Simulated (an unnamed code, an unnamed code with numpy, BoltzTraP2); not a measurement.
# Na3SBr (invented, antiperovskite type): Seebeck coefficient, 300 K against p-type doping, fitted and tested on a withheld row

System: Na3SBr (invented, antiperovskite type), 1 Br, 1 S and 3 Na in the cell, space group Pm-3m. Cell as run: a = 5.098, b = 5.098, c = 5.098 Å, angles 90.0, 90.0, 90.0°, 5 atoms. From the study “Band extrema and thermoelectric coefficients of Na3SBr (invented, antiperovskite type)”.

Method: DFT LDA, scalar-relativistic, plane waves, PAW (unnamed code). Settings shared by all rows: cutoff 420 eV. The valence top is 3-fold degenerate, so holes have several branches whose masses depend on direction. Spin–orbit coupling, left out here, would split a branch off, which lowers the hole density of states and the p-type Seebeck coefficient. Semilocal functionals usually give gaps that are too small, and light masses that are too light along with them. Spin–orbit coupling is left out, which can shift and split bands of the heavier elements. The structure was built on a prototype and is not known to exist; its stability against other structures was not tested.

Boltzmann transport in rigid bands with a constant relaxation time, without phonon drag. Mean of the diagonal.

Computed values, one withheld:

| p-type doping (cm⁻³) | Seebeck coefficient, 300 K (μV/K) |
| --- | --- |
| 1.000e17 | 926.4 |
| 1.000e18 | 728.0 |
| 3.000e18 | 633.4 |
| 1.000e19 | 529.9 |
| 3.000e19 | ? |
| 1.000e20 | 334.4 |
| 3.000e20 | 246.1 |
| 1.000e21 | 162.7 |

Q: Fit the rows given and predict the Seebeck coefficient, 300 K at p-type doping = 3.000e19 cm⁻³.

**Law.** For a non-degenerate semiconductor the Seebeck coefficient moves by (k/e) ln 10 = 198 μV/K for each decade of carriers, a straight line in log10 n. Only rows with |S| over 200 μV/K (a picked bound, near the onset of degeneracy) and past any maximum of |S| are used. In symbols, S = c0 + c1 log10 n, with Seebeck coefficient, 300 K in μV/K.

**Fit.** Least squares on 6 rows: the means are 18.8257 for log10 n and 566.367 for the value; the sums about the means are Sxx = 8.27271 and Sxy = -1621.76. So c1 = Sxy/Sxx = -196.037 and c0 = 566.367 − c1 × 18.8257 = 4256.9.

| p-type doping (cm⁻³) | log10 n | computed | fit | computed − fit |
| --- | --- | --- | --- | --- |
| 1.000e17 | 17 | 926.4 | 924.27 | 2.13 |
| 1.000e18 | 18 | 728.0 | 728.23 | -0.23 |
| 3.000e18 | 18.477 | 633.4 | 634.72 | -1.32 |
| 1.000e19 | 19 | 529.9 | 532.20 | -2.30 |
| 1.000e20 | 20 | 334.4 | 336.16 | -1.76 |
| 3.000e20 | 20.477 | 246.1 | 242.65 | 3.45 |

The slope is -196 μV/K a decade, 99 % of the non-degenerate 198.

**Prediction.** At p-type doping = 3.000e19 cm⁻³, log10 n = 19.477, so the law predicts 438.69 μV/K. The computed value is 435.9 μV/K, 2.79 below the prediction (0.6 % of it). The row lies between fitted rows, so this is an interpolation. The miss is 1.3 times the rms residual of the fit, 2.11.

Wall times in the study that this comes from, which may hold more runs than are used here (unnamed code, LDA, Na3SBr, 5 atoms, cutoff 420 eV), all on 4 threads of Arm Neoverse V2, shared host:

| run | k-mesh | dense mesh | runs | wall time |
| --- | --- | --- | --- | --- |
| SCF | 4×4×4 | – | 1 | 1.1 s |
| cell relaxation | 6×6×6 | – | 3 | 2.2 to 8.2 s each |
| SCF, dense-mesh levels and bands, from a saved state | 6×6×6 | 10×10×10 | 1 | 3.7 s |
| SCF and states at listed k-points, from a saved state | 6×6×6 | – | 1 | 6 s |

[Hosts, paths, dates, database ids (printed as entryN), source tags and the programs' standing remarks are cut or masked in the printed files.]
